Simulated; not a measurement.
# What other settings do to the phonons of SnTeS monolayer, Janus

Which inputs matter for the phonons of SnTeS monolayer, Janus, and which break the run?

Calculated with an electronic-structure code; DFT PBE, scalar-relativistic, plane waves, PAW.

## (1) Set-up

The cell holds 3 atoms: 1 Sn, 1 S and 1 Te. Cell: a = 3.896 Å, b = 3.896 Å, c = 30.000 Å, α = 90.0°, β = 90.0°, γ = 120.0°. Vacuum lies along c.

## (2) Linear response at the zone centre

The cell comes from relaxations at this level that are not shown. The zone centre comes first: it holds the modes that light can see, as far as symmetry allows. No field response is asked, since the mesh shows no gap.

Contents of input.yaml:

```yaml
crystal:
  lattice:
    - [3.895944407, 0.0, 0.0]
    - [-1.9479722035, 3.3739868282, 0.0]
    - [0.0, 0.0, 30.0]
  atoms:
    - { symbol: Sn, position: [0.0, 0.0, 0.3374499335] }
    - { symbol: S, position: [0.3333333333, 0.6666666667, 0.3848248903] }
    - { symbol: Te, position: [0.6666666667, 0.3333333333, 0.2743918429] }
  periodic: [true, true, false]
kpoints:
  mp_grid: { grid: [12, 12, 1] }
hamiltonian:
  xc: pbe
scf:
  occupations: { method: methfessel_paxton, width: 0.15 }
output:
  eigenvalues: true
phonons:
  method: dfpt
```

The run is started by

```bash
dft run input.yaml --threads 8 --pin off --max-ram 14336MiB --backend cpu --events-out ev --progress --plain --runs-dir out
```

Numbers of over 12 decimals in the logs are rounded to 6 here.

The program printed:

```text
Engine: dft, aarch64-unknown-linux-gnu
Pseudopotentials: kind: paw
Pseudopotential: Sn, paw, valence charge 14, recommended cutoff 420 eV (normal), Sn.paw
Pseudopotential: S, paw, valence charge 6, recommended cutoff 420 eV (normal), S.paw
Pseudopotential: Te, paw, valence charge 16, recommended cutoff 420 eV (normal), Te.paw
Functional definition: PBE
  parameter kappa = 0.804
  parameter beta = 0.066725
  exchange = pbe_x(kappa = kappa, mu = beta*pi^2/3)
  correlation = pbe_c(beta = beta)
Crystal: 3 atoms, lattice volume = 394.346 Å³
Basis set: ecut = 420 eV, 7805 PW (Γ), exchange–correlation on 54×54×432 points (8 copies of the dense FFT grid, shifted against one another)
Bands: 22, of which v1, the nominal top of the filled ones, is band 18 counted from 1 (17 counted from 0)
Symmetry: 6 space group operations
k-points: 43 of 144 (irreducible under 2 space group operations, time reversal used)
Non-local potential: Sn, projectors of the file, l = 0: 2, l = 1: 2, l = 2: 2, l = 3: 2
Non-local potential: S, projectors of the file, l = 0: 2, l = 1: 2, l = 2: 2
Non-local potential: Te, projectors of the file, l = 0: 2, l = 1: 2, l = 2: 2, l = 3: 2
PAW form: soft (Blöchl's): semilocal exchange-correlation on the pseudo side does not see the compensation charge
PAW one-centre angular grid: Sn, 590 points (default); XC on 64 Gauss nodes
PAW one-centre angular grid: S, 110 points (default); XC on 64 Gauss nodes
PAW one-centre angular grid: Te, 590 points (default); XC on 64 Gauss nodes
Initial density: superposition of atomic densities (neutral atoms: chi_scale 0, normalization atom), corrected by the library's trained network
Initial wavefunctions: pseudopotential atomic-orbital guess
Functional: x = pbe(κ = 0.804, μ = 0.219515), c = pbe(β = 0.066725)
SCF iter   1: F=—  HF=-13906.691793 eV  |F-HF|=—  |Δ(HF+E_count)|=         —  Δρ=2.44e-3  dr2=3.06e-1  ethr=1.77e-3  ⟨swp⟩=14.9  Hψ=7709  notcnv=0
preconditioner: auto → LDOS  [metal: Δε(μ)=0.074 eV  Ē_g=8.574 eV  σ=0.150 eV  W_gap=0.40  n_scr=16 (ndim 8)  ℏωp=7.5 eV  f_vac=0.757  D(μ)=1.00/eV (n_scr^D=6)  β→1.0]
SCF iter   2: F=—  HF=-13906.681136 eV  |F-HF|=—  |Δ(HF+E_count)|=   1.07e-2  S|Δr|=    0.00e0  Δρ=1.81e-3  dr2=1.46e-1  ethr=8.51e-4  ⟨swp⟩=3.2  Hψ=1533  notcnv=0
SCF iter   3: F=—  HF=-13906.668686 eV  |F-HF|=—  |Δ(HF+E_count)|=   1.25e-2  S|Δr|=    0.00e0  Δρ=2.93e-4  dr2=1.09e-3  ethr=4.05e-4  ⟨swp⟩=2.0  Hψ=1183  notcnv=0
SCF iter   4: F=—  HF=-13906.668467 eV  |F-HF|=—  |Δ(HF+E_count)|=   2.19e-4  S|Δr|=    0.00e0  Δρ=1.18e-4  dr2=8.86e-5  ethr=3.03e-6  ⟨swp⟩=4.3  Hψ=2159  notcnv=0
SCF iter   5: F=—  HF=-13906.668461 eV  |F-HF|=—  |Δ(HF+E_count)|=   5.64e-6  S|Δr|=    0.00e0  Δρ=4.05e-5  dr2=1.26e-5  ethr=2.46e-7  ⟨swp⟩=3.2  Hψ=2147  notcnv=0
SCF iter   6: F=—  HF=-13906.668464 eV  |F-HF|=—  |Δ(HF+E_count)|=   2.45e-6  S|Δr|=    0.00e0  Δρ=1.30e-5  dr2=9.97e-7  ethr=3.50e-8  ⟨swp⟩=3.1  Hψ=1732  notcnv=0
SCF iter   7: F=—  HF=-13906.668510 eV  |F-HF|=—  |Δ(HF+E_count)|=   4.59e-5  S|Δr|=    0.00e0  Δρ=3.67e-6  dr2=5.83e-8  ethr=2.77e-9  ⟨swp⟩=2.7  Hψ=1879  notcnv=0
SCF iter   8: F=—  HF=-13906.668510 eV  |F-HF|=—  |Δ(HF+E_count)|=   5.49e-8  S|Δr|=    0.00e0  Δρ=8.80e-7  dr2=2.56e-9  ethr=1.62e-10  ⟨swp⟩=3.2  Hψ=1987  notcnv=0
SCF iter   9: F=—  HF=-13906.668510 eV  |F-HF|=—  |Δ(HF+E_count)|=   7.32e-9  S|Δr|=    0.00e0  Δρ=3.21e-7  dr2=4.05e-10  ethr=7.11e-12  ⟨swp⟩=3.0  Hψ=2011  notcnv=0
SCF iter  10: F=—  HF=-13906.668510 eV  |F-HF|=—  |Δ(HF+E_count)|=   2.34e-9  S|Δr|=    0.00e0  Δρ=6.99e-8  dr2=2.15e-11  ethr=1.13e-12  ⟨swp⟩=3.0  Hψ=1998  notcnv=0
SCF iter  11: F=-13906.668510 eV  HF=-13906.668510 eV  |F-HF|=8.91e-11  |Δ(HF+E_count)|=   1.20e-9  S|Δr|=    0.00e0  Δρ=1.74e-8  dr2=8.01e-13  ethr=1.00e-12  ⟨swp⟩=13.7  Hψ=6771  notcnv=0
SCF 1 converged in 11 iterations: F = -13906.668510 eV  dr2 = 8.01e-13
  greatest PAW one-centre occupation: 0.998 electrons in one spin orbital (limit 2), on the Te atom at site 2 (counted from 0), in its partial waves of l = 2
DFPT response loops at Γ: preconditioner auto → none (partly filled bands, converged f_vac=0.758); β = 0.50; Broyden in place of MSR1
SCF converged after 11 iterations
Stability not checked: this state was not tested for a lower state beside it, because cold or Methfessel-Paxton smearing, or corrected tetrahedra, fill the levels in a way that the test cannot read (fill_not_monotonic; see scf.lower_state_search)
Free energy (F): -13906.668510 eV
Harris-Foulkes:  -13906.668510 eV  (|F-HF|=8.91e-11)
Internal energy: -13906.669195 eV  (E = F + TS)
E sigma→0 (E₀):  -13906.668681 eV
Entropy (-TS):   0.000685 eV (0.228 meV/atom)
Fermi energy:    -5.216583 eV
--- Per-component energies (eV) ---
  E_band       = -855.512597
  E_kinetic    = 472.209400
  E_local      = -55331.087030  (includes V_loc(G=0)·N_el)
  E_nonlocal   = -312.749405
  E_hartree    = 27673.526419
  E_xc         = -601.564640
  E_vxc        = -284.724744  (∫ρ·V_xc dr)
  E_paw        = -9402.819095  (= ΣΔE_a)
  E_vpaw       = -746.213468  (= ΣTr[D̂ρ^β])
  E_aug_tail   = -0.000198  (compensation charges beyond the density's cutoff)
  E_ewald      = 23595.815353
  E_smearing   = 0.000685  (= −TS)
  E_closure    = 0.000000  (closes the sum)
  Σ components = -13906.668510   (vs F -13906.668510, Δ=0.00e0)
--- Band table (eV; the first three rows and the last of 43) ---
  k-point 0: bands = [... 14 lower, -7.0882, -7.0882, -5.0029, -5.0029, -4.7644, -2.2945, -1.5767, -1.5767]
  k-point 1: bands = [... 14 lower, -7.1871, -7.1018, -5.6243, -5.0850, -4.4059, -2.0496 (-2.0495°), -1.5854, -1.4244]
  k-point 2: bands = [... 14 lower, -7.4367, -7.0571, -6.6056, -5.2857, -4.0990, -2.2279, -1.0778, -1.0016]
  k-point 42: bands = [... 14 lower, -9.1382, -8.2509, -7.1435, -6.4271, -4.3865, -1.5215, -0.8234, -0.3770]
  ° read free of the cell's end (the report's vacuum.weakly_bound_levels)
--- Phonons (Γ-DFPT): 6 representative perturbations + reference, on 43 of 144 k-points (Σ response iterations 27) ---
  k mesh reduced under 2 symmetry operations, with k and −k counted as one. Each operation leaves every solved perturbation unchanged. A smaller set is not used because it would not reduce the number of displacements times k-points to solve
  ASR residual: 2.771e-5 → 0.000e0 eV/Å²; symmetrization residual: 1.890e-5 eV/Å²
  ASR residual per site (eV/Å²): 2.77e-5 4.26e-6 3.52e-6
  Γ frequencies (cm⁻¹): 0.00 0.00 0.00 85.44 85.44 139.09 158.55 158.55 284.77
  non-analytic LO–TO correction: not included (Born effective charges unavailable; polar crystals: no LO–TO splitting at Γ)
```

Wall time 47 s (8 threads of Arm Neoverse V2, shared host); peak memory 2 GiB.

This step gave:

```yaml
gap_on_the_k_mesh: 0 eV
sum_rule_residual_before_enforcement: 2.77e-5 eV/Å²
point_group: 3m
area_per_atom: 4.382 Å²
highest_optical_mode_at_the_zone_centre_no_lo_to_term: 284.8 cm⁻¹
lowest_optical_zone_centre_mode: 85.44 cm⁻¹
```

Patterns of degenerate modes are one choice out of their space. Modes at Γ, with each element's share of the kinetic energy:

```csv
mode,frequency (cm⁻¹),symmetry,Sn %,S %,Te %
1,0.0,acoustic,43,12,46
2,0.0,acoustic,43,12,46
3,0.0,acoustic,43,12,46
4,85.4,E,37,9,54
5,85.4,E,37,9,54
6,139.1,A1,36,10,54
7,158.6,E,20,80,0
8,158.6,E,20,80,0
9,284.8,A1,22,78,0
```

Displacements in mode 5 (85.4 cm⁻¹), the largest set to 1:
```
Sn1 -0.86  0.00  0.00
S2  -0.80  0.00  0.00
Te3  1.00  0.00  0.00
```

Displacements in mode 7 (158.6 cm⁻¹), the largest set to 1:
```
Sn1 -0.26  0.00  0.00
S2   1.00 -0.01  0.00
Te3 -0.01  0.00  0.00
```

Before it was imposed, the acoustic sum rule was missed by 2.8e-5 eV/Å². Small misses are needed for a sound result but don't prove that mesh and cutoff are converged. The lowest optical mode is real, 85.4 cm⁻¹.

## (3) Response at finite wavevector

Stability and thermal properties need the whole zone. Linear response on a 3×3×1 q mesh gives force constants as far as a supercell of that size would.

input.yaml, as its differences from that of step 2:

```diff
@@ -20 +20,10 @@
   method: dfpt
+  qmesh: [3, 3, 1]
+  temperatures: { t_max: 1000, t_step: 50 }
+  qpath:
+    path:
+      - [0.0, 0.0, 0.0]
+      - [0.5, 0.0, 0.0]
+      - [0.33333333, 0.33333333, 0.0]
+      - [0.0, 0.0, 0.0]
+    npoints: 10
```

The program printed:

```text
[...]
Crystal: 3 atoms, lattice volume = 394.346 Å³
Basis set: ecut = 420 eV, 7805 PW (Γ), exchange–correlation on 54×54×432 points (8 copies of the dense FFT grid, shifted against one another)
Bands: 22, of which v1, the nominal top of the filled ones, is band 18 counted from 1 (17 counted from 0)
Symmetry: 6 space group operations
k-points: 19 of 144 (time reversal used)
[...]
SCF iter   1: F=—  HF=-13906.691677 eV  |F-HF|=—  |Δ(HF+E_count)|=         —  Δρ=2.44e-3  dr2=3.07e-1  ethr=1.77e-3  ⟨swp⟩=14.8  Hψ=3383  notcnv=0
[...]
SCF iter  11: F=-13906.668510 eV  HF=-13906.668510 eV  |F-HF|=6.55e-11  |Δ(HF+E_count)|=  6.98e-10  S|Δr|=    0.00e0  Δρ=1.63e-8  dr2=7.37e-13  ethr=1.00e-12  ⟨swp⟩=13.2  Hψ=2895  notcnv=0
SCF 1 converged in 11 iterations: F = -13906.668510 eV  dr2 = 7.37e-13
[...]
phonons: the bands overlap, so this run is a metal and interpolates without the dipole-dipole term. If the crystal is really an insulator or semiconductor, its LO-TO splitting is missing
NSCF: frozen V_eff on 19 k-points
[...]
DFPT response loops at q = (0, 0, 0) (fractional): preconditioner auto → none (partly filled bands, converged f_vac=0.758); β = 0.50; Broyden in place of MSR1
[...]
SCF converged after 11 iterations
[...]
Free energy (F): -13906.668510 eV
[...]
Internal energy: -13906.669195 eV  (E = F + TS)
E sigma→0 (E₀):  -13906.668681 eV
Entropy (-TS):   0.000685 eV (0.228 meV/atom)
Fermi energy:    -5.216583 eV
[...]
--- Band table (eV; the first three rows and the last of 19) ---
  k-point 0: bands = [... 14 lower, -7.0882, -7.0882, -5.0029, -5.0029, -4.7644, -2.2945, -1.5767, -1.5767]
  k-point 1: bands = [... 14 lower, -7.1871, -7.1018, -5.6243, -5.0850, -4.4059, -2.0496 (-2.0495°), -1.5854, -1.4244]
  k-point 2: bands = [... 14 lower, -7.4367, -7.0571, -6.6056, -5.2857, -4.0990, -2.2279, -1.0778, -1.0016]
  k-point 18: bands = [... 14 lower, -9.1916, -9.0854, -6.9986, -6.5681, -4.5680, -1.3878, -0.7659, -0.2187]
  ° read free of the cell's end (the report's vacuum.weakly_bound_levels)
--- Phonons (Γ-DFPT): 6 representative perturbations + reference (Σ response iterations 24) ---
  ASR residual: 2.822e-5 → 0.000e0 eV/Å²; symmetrization residual: 1.509e-5 eV/Å²
  ASR residual per site (eV/Å²): 2.82e-5 1.28e-5 1.87e-5
  Γ frequencies (cm⁻¹): 0.00 0.00 0.00 85.44 85.44 139.09 158.55 158.55 284.77
--- Phonons (arbitrary-q DFPT): 3 irreducible q on the 3×3×1 mesh ---
  q = [0.0000, 0.0000, 0.0000] (star 1, of the zone-centre solve; hermiticity 2.83e-6, symmetrization 1.46e-11): -0.00 -0.00 0.00 85.44 85.44 139.09 158.55 158.55 284.77
  q = [0.0000, 0.3333, 0.0000] (star 6, 9 solved perturbations on 78 of 144 k-point pairs; hermiticity 4.53e-6, symmetrization 3.96e-10): 36.33 46.08 85.80 98.84 126.56 135.18 159.01 186.67 252.23
  q = [0.3333, 0.3333, 0.0000] (star 2, 6 solved perturbations in 327 linear systems a pass and spin channel, the states on 78 of 144 k-point pairs; hermiticity 5.42e-6, symmetrization 3.03e-7): 44.09 78.87 96.22 116.55 125.91 136.08 179.97 205.63 237.24
  sum rule: each row above includes the acoustic sum rule's correction from the zone centre's row sums; it moved no ω² by more than (0.33 cm⁻¹)²
  mesh force constants: q→R imaginary residual 0.00e0; ASR residual 2.822e-5 → 0.000e0 eV/Å²; symmetrization residual 5.329e-15 eV/Å²
  interpolated dispersion: 31 rows × 9 modes
  density of states and harmonic sums: on the 18×18×1 q-mesh, interpolated from the force constants of a 3×3×1 supercell (no non-analytic term)
  largest difference from the sums on the solved wave vectors: F 3.11e-2 eV, S 3.99e-5 and C_V 8.78e-6 eV/K
  zero-point energy: 0.069839 eV/cell   skipped modes (ω ≤ 0): 12, of them read as no rigid motion or as one in doubt: 9 (2.222e-1 modes/cell left out, lowest -21.45 cm⁻¹)   left out of the sums: 2.57e-2 of the cell's modes: C_V's classical limit lies that fraction below 3 k_B per atom; for a crystal, a wire or a layer, F and S can be off by more, and a phonons.interpolated_qmesh denser along its periods is the remedy for the sampling
```

It took 3.3 min on 8 threads; peak memory 2.4 GiB.

Numbers from this step:

```yaml
sum_rule_residual_before_enforcement: 2.82e-5 eV/Å²
lowest_frequency_on_the_path: -21.21 cm⁻¹
highest_frequency_on_the_path_or_at_a_solved_wavevector: 284.8 cm⁻¹
lowest_mode_on_the_q_mesh_acoustic_modes_at_gamma_apart: 36.33 cm⁻¹
```

Frequencies (cm⁻¹) solved at each irreducible wavevector; negative means imaginary. Frequencies by wavevector, by row:

```csv
q in reciprocal lattice units,star,mode 1,mode 2,mode 3,mode 4,mode 5,mode 6,mode 7,mode 8,mode 9
0 0 0,1,0,0,0,85.4,85.4,139.1,158.6,158.6,284.8
0 0.3333 0,6,36.3,46.1,85.8,98.8,126.6,135.2,159,186.7,252.2
0.3333 0.3333 0,2,44.1,78.9,96.2,116.5,125.9,136.1,180,205.6,237.2
```

Symmetry leaves 3 wavevectors to solve. The lowest mode among them, the acoustic zeros apart, lies at q = (0, 0.333, 0) and is real, 36.3 cm⁻¹. Between them the interpolated path dips to 21i cm⁻¹.

## (4) Test: Raman on, field off

The change under test: Raman on, field off. Against the base run the input also has no q mesh and a cap on SCF iterations.

input.yaml, the sections that differ from step 3:

```yaml
scf:
  occupations: { method: methfessel_paxton, width: 0.15 }
  max_iter: 90
phonons:
  method: dfpt
  raman: true
  dielectric: false
# crystal, kpoints, hamiltonian, output: as in step 3
```

The program printed:

```text
Error: invalid value for `phonons.raman`: set without dielectric: true under method: dfpt — Raman tensors are formed of the response to a field; remove raman, or set dielectric: true
```

Elapsed: 0.01 s, on 8 threads; peak memory 0.08 GiB.

The program refused the input before any cycle.

The program's message: “Error: invalid value for `phonons.raman`: set without dielectric: true under method: dfpt — Raman tensors are formed of the response to a field; remove raman, or set dielectric: true”

The fault put into the input: Raman tensors without the field response.

## (5) Test: listed wavevectors

The change under test: listed wavevectors. Wavevectors can be solved one by one, with no interpolation.

input.yaml, as its differences from that of step 4:

```diff
@@ -16,3 +16,2 @@
   occupations: { method: methfessel_paxton, width: 0.15 }
-  max_iter: 90
 output:
@@ -21,3 +20,2 @@
   method: dfpt
-  raman: true
-  dielectric: false
+  qpoints: [[0.5, 0, 0], [0.5, 0.5, 0], [0.25, 0, 0]]
```

The program printed:

```text
Engine: dft, aarch64-unknown-linux-gnu
Pseudopotentials: kind: paw
Pseudopotential: Sn, paw, valence charge 14, recommended cutoff 420 eV (normal), Sn.paw
Pseudopotential: S, paw, valence charge 6, recommended cutoff 420 eV (normal), S.paw
Pseudopotential: Te, paw, valence charge 16, recommended cutoff 420 eV (normal), Te.paw
Functional definition: PBE
  parameter kappa = 0.804
  parameter beta = 0.066725
  exchange = pbe_x(kappa = kappa, mu = beta*pi^2/3)
  correlation = pbe_c(beta = beta)
Crystal: 3 atoms, lattice volume = 394.346 Å³
Basis set: ecut = 420 eV, 7805 PW (Γ), exchange–correlation on 54×54×432 points (8 copies of the dense FFT grid, shifted against one another)
Bands: 22, of which v1, the nominal top of the filled ones, is band 18 counted from 1 (17 counted from 0)
Symmetry: 6 space group operations
k-points: 19 of 144 (time reversal used)
Non-local potential: Sn, projectors of the file, l = 0: 2, l = 1: 2, l = 2: 2, l = 3: 2
Non-local potential: S, projectors of the file, l = 0: 2, l = 1: 2, l = 2: 2
Non-local potential: Te, projectors of the file, l = 0: 2, l = 1: 2, l = 2: 2, l = 3: 2
PAW form: soft (Blöchl's): semilocal exchange-correlation on the pseudo side does not see the compensation charge
PAW one-centre angular grid: Sn, 590 points (default); XC on 64 Gauss nodes
PAW one-centre angular grid: S, 110 points (default); XC on 64 Gauss nodes
PAW one-centre angular grid: Te, 590 points (default); XC on 64 Gauss nodes
Initial density: superposition of atomic densities (neutral atoms: chi_scale 0, normalization atom), corrected by the library's trained network
Initial wavefunctions: pseudopotential atomic-orbital guess
Functional: x = pbe(κ = 0.804, μ = 0.219515), c = pbe(β = 0.066725)
SCF iter   1: F=—  HF=-13906.691677 eV  |F-HF|=—  |Δ(HF+E_count)|=         —  Δρ=2.44e-3  dr2=3.07e-1  ethr=1.77e-3  ⟨swp⟩=14.8  Hψ=3383  notcnv=0
preconditioner: auto → LDOS  [metal: Δε(μ)=0.074 eV  Ē_g=8.575 eV  σ=0.150 eV  W_gap=0.40  n_scr=16 (ndim 8)  ℏωp=7.5 eV  f_vac=0.757  D(μ)=1.00/eV (n_scr^D=6)  β→1.0]
SCF iter   2: F=—  HF=-13906.681248 eV  |F-HF|=—  |Δ(HF+E_count)|=   1.04e-2  S|Δr|=    0.00e0  Δρ=1.81e-3  dr2=1.47e-1  ethr=8.54e-4  ⟨swp⟩=3.2  Hψ=677  notcnv=0
SCF iter   3: F=—  HF=-13906.668750 eV  |F-HF|=—  |Δ(HF+E_count)|=   1.25e-2  S|Δr|=    0.00e0  Δρ=2.95e-4  dr2=1.12e-3  ethr=4.08e-4  ⟨swp⟩=2.0  Hψ=519  notcnv=0
SCF iter   4: F=—  HF=-13906.668465 eV  |F-HF|=—  |Δ(HF+E_count)|=   2.85e-4  S|Δr|=    0.00e0  Δρ=1.16e-4  dr2=8.06e-5  ethr=3.12e-6  ⟨swp⟩=4.3  Hψ=957  notcnv=0
SCF iter   5: F=—  HF=-13906.668463 eV  |F-HF|=—  |Δ(HF+E_count)|=   2.26e-6  S|Δr|=    0.00e0  Δρ=4.14e-5  dr2=1.33e-5  ethr=2.24e-7  ⟨swp⟩=2.9  Hψ=876  notcnv=0
SCF iter   6: F=—  HF=-13906.668464 eV  |F-HF|=—  |Δ(HF+E_count)|=   7.84e-7  S|Δr|=    0.00e0  Δρ=1.38e-5  dr2=1.14e-6  ethr=3.70e-8  ⟨swp⟩=3.5  Hψ=854  notcnv=0
SCF iter   7: F=—  HF=-13906.668510 eV  |F-HF|=—  |Δ(HF+E_count)|=   4.60e-5  S|Δr|=    0.00e0  Δρ=3.04e-6  dr2=5.73e-8  ethr=3.17e-9  ⟨swp⟩=2.5  Hψ=822  notcnv=0
SCF iter   8: F=—  HF=-13906.668510 eV  |F-HF|=—  |Δ(HF+E_count)|=   6.80e-8  S|Δr|=    0.00e0  Δρ=8.12e-7  dr2=3.59e-9  ethr=1.59e-10  ⟨swp⟩=3.4  Hψ=829  notcnv=0
SCF iter   9: F=—  HF=-13906.668510 eV  |F-HF|=—  |Δ(HF+E_count)|=   3.31e-9  S|Δr|=    0.00e0  Δρ=2.40e-7  dr2=2.57e-10  ethr=9.97e-12  ⟨swp⟩=3.3  Hψ=877  notcnv=0
SCF iter  10: F=—  HF=-13906.668510 eV  |F-HF|=—  |Δ(HF+E_count)|=   2.42e-9  S|Δr|=    0.00e0  Δρ=5.63e-8  dr2=1.60e-11  ethr=1.00e-12  ⟨swp⟩=2.7  Hψ=825  notcnv=0
SCF iter  11: F=-13906.668510 eV  HF=-13906.668510 eV  |F-HF|=6.55e-11  |Δ(HF+E_count)|=  6.98e-10  S|Δr|=    0.00e0  Δρ=1.63e-8  dr2=7.37e-13  ethr=1.00e-12  ⟨swp⟩=13.2  Hψ=2895  notcnv=0
SCF 1 converged in 11 iterations: F = -13906.668510 eV  dr2 = 7.37e-13
[...]
NSCF: frozen V_eff on 19 k-points
NSCF: frozen V_eff on 43 k-points
DFPT response loops at q = (0, 0, 0) (fractional): preconditioner auto → none (partly filled bands, converged f_vac=0.758); β = 0.50; Broyden in place of MSR1
NSCF: frozen V_eff on 148 k-points
DFPT response loops at q = (0.5, 0, 0) (fractional): mixed as the last ones told, above
NSCF: frozen V_eff on 148 k-points
DFPT response loops at q = (0.5, 0.5, 0) (fractional): mixed as the last ones told, above
```

It took 2.1 min on 8 threads; peak memory 2.4 GiB.

The run was cut off at the time limit after its SCF cycle had converged; no result of it is taken.

The program's message: “Warning: RAYON”

(Continued in part 2 of 2.)

[Logs are printed without paths, hosts, clocks, repeated set-up lines and the standing remarks that a program may print on its own settings, such as how far it seeks lower states.]

[Hosts, paths, dates, database ids (printed as entryN), source tags and the programs' standing remarks are cut or masked in the printed files.]
